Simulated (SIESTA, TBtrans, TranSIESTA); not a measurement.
# Green-function transport: CO in line between two Fe chains, part 3 of 3

Aim: the magnetoresistance of CO in line between two Fe chains. The current runs along the third cell vector; the first and last atoms are layers of the leads.

SIESTA 5.4.2, TranSIESTA 5.4.2 and TBtrans 5.4.2; PBE, numerical atomic orbitals (DZP), PseudoDojo norm-conserving files converted to PSML; Green functions with half-infinite leads (the session's first sound run).

So far, conductance (G₀): step 4 (T(E) at 0 V, case parallel) 0.935.

## 6. The junction at zero bias, case antiparallel

This step: PBE, numerical atomic orbitals (DZP), PseudoDojo norm-conserving files converted to PSML; open system by non-equilibrium Green functions (TranSIESTA 5.4.2).

System of this step: CO in line between two Fe chains, antiparallel. The cell holds 14 atoms: 12 Fe, 1 C and 1 O. Cell: a = 9.000 Å, b = 9.000 Å, c = 29.320 Å, α = 90.0°, β = 90.0°, γ = 90.0°. Regions: left electrode layer, 4 atoms (4 Fe); scattering region, 6 atoms (4 Fe, 1 C and 1 O); right electrode layer, 4 atoms (4 Fe). Vacuum lies along a and b. The structure's axis is c.

Changed here: antiparallel.

Contents of DEV.fdf:

```
SystemLabel DEV
NumberOfAtoms 14
NumberOfSpecies 3
%block ChemicalSpeciesLabel
  1 26 Fe
  2 6 C
  3 8 O
%endblock ChemicalSpeciesLabel
LatticeConstant 1.0 Ang
%block LatticeVectors
  9.000000 0.000000 0.000000
  0.000000 9.000000 0.000000
  0.000000 0.000000 29.320300
%endblock LatticeVectors
AtomicCoordinatesFormat Ang
%block AtomicCoordinatesAndAtomicSpecies
  4.500000 4.500000 1.130000 1
  4.500000 4.500000 3.390000 1
  4.500000 4.500000 5.650000 1
  4.500000 4.500000 7.910000 1
  4.500000 4.500000 10.170000 1
  4.500000 4.500000 12.430000 1
  4.500000 4.500000 14.135200 2
  4.500000 4.500000 15.295200 3
  4.500000 4.500000 16.890300 1
  4.500000 4.500000 19.150300 1
  4.500000 4.500000 21.410300 1
  4.500000 4.500000 23.670300 1
  4.500000 4.500000 25.930300 1
  4.500000 4.500000 28.190300 1
%endblock AtomicCoordinatesAndAtomicSpecies
%block DM.InitSpin
  1 3.00
  2 3.00
  3 3.00
  4 3.00
  5 3.00
  6 3.00
  9 -3.00
  10 -3.00
  11 -3.00
  12 -3.00
  13 -3.00
  14 -3.00
%endblock DM.InitSpin
XC.Functional GGA
XC.Authors PBE
PAO.BasisSize DZP
PAO.EnergyShift 0.01 Ry
PAO.SplitNorm 0.15
Mesh.Cutoff 300 Ry
ElectronicTemperature 300 K
Spin polarized
MaxSCFIterations 200
SCF.MustConverge true
SCF.DM.Tolerance 0.002
SCF.H.Tolerance 0.03 eV
TS.SCF.DM.Tolerance 0.0001
TS.SCF.H.Tolerance 2.205e-04 Ry
SCF.Mixer.Method Pulay
SCF.Mixer.Weight 0.05
SCF.Mixer.History 10
WriteMullikenPop 1
%block kgrid.MonkhorstPack
  1 0 0 0.0
  0 1 0 0.0
  0 0 6 0.0
%endblock kgrid.MonkhorstPack
%block TS.Elecs
  Left
  Right
%endblock TS.Elecs
%block TS.Elec.Left
  HS ELEC.TSHS
  DM-init bulk
  chemical-potential Left
  semi-inf-direction -A3
  electrode-position 1
  bulk true
  Eta 0.0001 eV
  Out-of-core true
  tbt.Out-of-core false
%endblock TS.Elec.Left
%block TS.Elec.Right
  HS ELECR.TSHS
  DM-init bulk
  chemical-potential Right
  semi-inf-direction +A3
  electrode-position end -1
  bulk true
  Eta 0.0001 eV
  Out-of-core true
  tbt.Out-of-core false
%endblock TS.Elec.Right
%block TS.ChemPots
  Left
  Right
%endblock TS.ChemPots
%block TS.ChemPot.Left
  mu V/2
  contour.eq
    begin
      C-Left
      T-Left
    end
%endblock TS.ChemPot.Left
%block TS.Contour.C-Left
  part circle
  from -110.0 eV + V/2 to -10 kT + V/2
  points 40
  method g-legendre
%endblock TS.Contour.C-Left
%block TS.Contour.T-Left
  part tail
  from prev to inf
  points 10
  method g-fermi
%endblock TS.Contour.T-Left
%block TS.ChemPot.Right
  mu -V/2
  contour.eq
    begin
      C-Right
      T-Right
    end
%endblock TS.ChemPot.Right
%block TS.Contour.C-Right
  part circle
  from -110.0 eV - V/2 to -10 kT - V/2
  points 40
  method g-legendre
%endblock TS.Contour.C-Right
%block TS.Contour.T-Right
  part tail
  from prev to inf
  points 10
  method g-fermi
%endblock TS.Contour.T-Right
TS.Elecs.Neglect.Principal true
TS.Contours.Eq.Pole 2.5 eV
%block TS.Contours.nEq
  neq
%endblock TS.Contours.nEq
%block TS.Contour.nEq.neq
  part line
  from -|V|/2 - 5 kT to |V|/2 + 5 kT
  delta 0.02 eV
  method mid-rule
%endblock TS.Contour.nEq.neq
SaveElectrostaticPotential true
DM.UseSaveDM true
SolutionMethod transiesta
TS.Voltage 0 eV
TS.SCF.dQ.Converge false
TS.Contours.nEq.Eta 0.005 eV
```

Run with:

```console
> OMP_NUM_THREADS=1 mpirun -n 2 siesta DEV.fdf > antiparallel.scf0.out
```

Output:

```text
[...]
initatomlists: Number of atoms, orbitals, and projectors:     14   254   237
siesta: k-grid: Number of k-points = 4
ts: Voltage                                         =    0.0000 Volts
Attempting to read DM, EDM from TSDE file... Failed...
Attempting to read DM from file... Failed...
InitMesh: MESH = 96 x 96 x 320 = 2949120
[...]
iscf     Eharris(eV)        E_KS(eV)     FreeEng(eV)     dDmax    Ef(eV) dHmax(eV)
[...]
ts-scf:   19   -52568.948181   -52568.945080   -52568.945080  0.000897 -2.739791  0.002058
[...]
ts-q:    73.435    63.386     0.607    63.386     0.619  0.471E-01 -0.418E+00
ts-scf:   22   -52568.950548   -52568.950612   -52568.950612  0.000100 -2.739791  0.001092
[...]
SCF Convergence by DM+H criterion
max |DM_out - DM_in|         :     0.0000997356
max |H_out - H_in|      (eV) :     0.0010917045
     Q(TS) - Q(dev)          :     0.0470567725
SCF cycle converged after 22 iterations
Total charge                  [Q]  :    100.81449    101.23256    202.04706
Excess charge                [dQ]  :  4.70568E-02
siesta:         Total =  -41477.411318
siesta:         Fermi =      -2.739791
dhscf: Vacuum level (max, mean) =    0.230933    0.052101 eV
Job completed
```

The job ended after 2.3 min (2 MPI ranks of Arm Neoverse N1, shared host; peak memory 0.91 GiB).

This step gave:

```yaml
orbitals: 254
excess_charge_of_the_open_region: 0.0471 e
```

Mulliken moment by atom:

| atom | Mulliken moment (μB) |
| --- | --- |
| Fe1 | 3.39 |
| Fe2 | 3.39 |
| Fe3 | 3.39 |
| Fe4 | 3.38 |
| Fe5 | 3.42 |
| Fe6 | 2.91 |
| C7 | -0.13 |
| O8 | -0.07 |
| Fe9 | -3.05 |
| Fe10 | -3.50 |
| Fe11 | -3.38 |
| Fe12 | -3.39 |
| Fe13 | -3.39 |
| Fe14 | -3.39 |

The open region is not held to a fixed charge; it ends 0.047 electron over neutrality, which can shift levels. The largest force on an atom between the electrode layers and over 3 Å from them is 8.4 eV/Å, so this geometry lies far from its minimum at this level.

## 7. T(E) at 0 V, case antiparallel

This step: PBE, numerical atomic orbitals (DZP), PseudoDojo norm-conserving files converted to PSML; open system by non-equilibrium Green functions (TBtrans 5.4.2).

Contents of TBT.fdf:

```
TS.Voltage 0 eV
%block TBT.k
  1 0 0 0.0
  0 1 0 0.0
  0 0 1 0.0
%endblock TBT.k
%block TBT.Contour.line
  from -2.0125 eV to 2.0125 eV
  delta 0.025 eV
  method mid-rule
%endblock TBT.Contour.line
TBT.T.Bulk true
TBT.DOS.Gf true
TBT.T.Eig 3
TBT.Elecs.Eta 0.0001 eV
TBT.DOS.A true
TBT.Current.Orb true
%include DEV.fdf
```

Run with:

```console
> OMP_NUM_THREADS=1 mpirun -n 2 tbtrans TBT.fdf > antiparallel.tbt0.out
```

Output:

```text
[set-up: chosen lines alone; mixer, timer, moment and ruler lines and repeats of a warning are left out throughout]
                           *  WELCOME TO TBtrans  *
reinit: Reading from file TBT.fdf
reinit: System Label: DEV
tbt: Number of transport k-points = 1
tbt: Electronic temperature (reference)             =  300.0000 K
tbt: No applied bias
tbt:           >> Electrodes <<
tbt: >> Left
tbt:   Chemical shift                               =    0.000000 eV
tbt:   Electronic temperature                       =  300.000000 K
[...]
Left principal cell is perfect!
 Right principal cell is perfect!
Region (6): [A]-device
  [ 5 -- 10 ]
  [ 1 -- 4 ]
  [ 5 -- 7 ]
  [ 11 -- 14 ]
  [ 9 -- 10 ]
Region (3): [TRI] device region
tbt: [memory] sum of electrode and sparse: 1.016 MB
tbt: Estimated file size of DEV.TBT_UP.nc: 4.783 MB
[...]
Currents (ensure entire Fermi function window):
Left -> Right, V [V] / I [A]:  0.00000     V /  0.00000     A
Left -> Right, V [V] / P [W]:  0.00000     V /  0.00000     W
[...]
tbt: Estimated file size of DEV.TBT_DN.nc: 4.783 MB
[...]
Currents (ensure entire Fermi function window):
Left -> Right, V [V] / I [A]:  0.00000     V /  0.00000     A
Left -> Right, V [V] / P [W]:  0.00000     V /  0.00000     W
```

Run time: 15 s. Hardware: 2 MPI ranks; peak memory 0.19 GiB.

This step gave:

```
transmission of spin up   : 0.03016
transmission of spin down : 0.06995
conductance               : 0.05005 G₀
thermopower               : 0.2541 μV/K
```

Each spin. The transmission by energy, zero at the Fermi level:

| energy (eV) | up | down |
| --- | --- | --- |
| -2.000 | 0.0441 | 0.0422 |
| -1.900 | 0.0467 | 0.0424 |
| -1.800 | 0.0494 | 0.0419 |
| -1.700 | 0.0523 | 0.0407 |
| -1.600 | 0.0561 | 0.0390 |
| -1.500 | 0.0617 | 0.0369 |
| -1.400 | 0.0533 | 0.0322 |
| -1.300 | 0.0284 | 0.0251 |
| -1.200 | 0.0215 | 0.0218 |
| -1.100 | 0.0171 | 0.0192 |
| -1.000 | 0.0129 | 0.0164 |
| -0.900 | 0.00734 | 0.0126 |
| -0.800 | 0.0317 | 0.0443 |
| -0.700 | 0.0307 | 0.0647 |
| -0.600 | 0.0296 | 0.0692 |
| -0.500 | 0.0291 | 0.0707 |
| -0.400 | 0.0289 | 0.0712 |
| -0.300 | 0.0290 | 0.0714 |
| -0.200 | 0.0292 | 0.0712 |
| -0.100 | 0.0296 | 0.0707 |
| 0.000 | 0.0302 | 0.0700 |
| 0.100 | 0.0308 | 0.0689 |
| 0.200 | 0.0314 | 0.0677 |
| 0.300 | 0.0320 | 0.0662 |
| 0.400 | 0.0326 | 0.0647 |
| 0.500 | 0.0331 | 0.0630 |
| 0.600 | 0.0336 | 0.0612 |
| 0.700 | 0.0339 | 0.0594 |
| 0.800 | 0.0342 | 0.0575 |
| 0.900 | 0.0349 | 0.0556 |
| 1.000 | 1.43 | 0.501 |
| 1.100 | 1.82 | 0.854 |
| 1.175 | 1.86 | 0.991 |
| 1.200 | 1.86 | 1.03 |
| 1.300 | 1.82 | 1.14 |
| 1.400 | 1.72 | 1.21 |
| 1.450 | 1.63 | 1.23 |
| 1.500 | 1.39 | 1.17 |
| 1.600 | 0.0334 | 0.0366 |
| 1.700 | 1.94 | 1.03 |
| 1.725 | 1.94 | 1.12 |
| 1.800 | 1.90 | 1.23 |
| 1.900 | 1.84 | 1.28 |
| 2.000 | 1.79 | 1.30 |

The conductance is 0.0500 G0, 0.054 times that of the case parallel. The largest eigenchannels at the Fermi level pass 0.070 and 0.030.

## 8. Magnetoresistance

This step: magnetoresistance from the two alignments (SIESTA post-processed).

The two alignments give the magnetoresistance, (G parallel − G antiparallel) / G antiparallel.

This step gave:

- conductance, parallel: 0.9346 G₀
- conductance, antiparallel: 0.05005 G₀
- magnetoresistance: 1768 %

## 9. Results

| Item | Value |
| --- | --- |
| conductance, parallel | 0.935 G₀ |
| conductance, antiparallel | 0.0500 G₀ |
| magnetoresistance | 1768 % |

Turning one lead's moments takes the conductance from 0.935 to 0.0500 G0, a magnetoresistance of (0.9346 − 0.05005) / 0.05005 = 1768 %. In the case parallel the junction passes 37 % of what the lead's channels allow. Its spin polarisation (up − down)/(up + down) at the Fermi level is -97 %, and it runs from -97 to -97 % within 0.08 eV. The geometry stands as built, unrelaxed; at zero bias the first case bears forces up to 8.2 eV/Å on atoms away from the electrode layers. The leads are evenly spaced chains of single atoms, an idealisation: real ones can dimerise or buckle. Moments are collinear throughout. Of the session's 8 records, 1 is not shown: repeated electrode runs and relaxations, cycles of the same form as earlier ones, some side tests of settings, or summaries that rest on unsound runs.

[Logs are printed without paths, hosts, clocks, repeated set-up lines and the standing remarks that a program may print on its own settings, such as how far it seeks lower states.]

[Hosts, paths, dates, database ids (printed as entryN), source tags and the programs' standing remarks are cut or masked in the printed files.]

[The hand estimate by Mott's formula is printed only where it lies within 25 % of the full integral.]
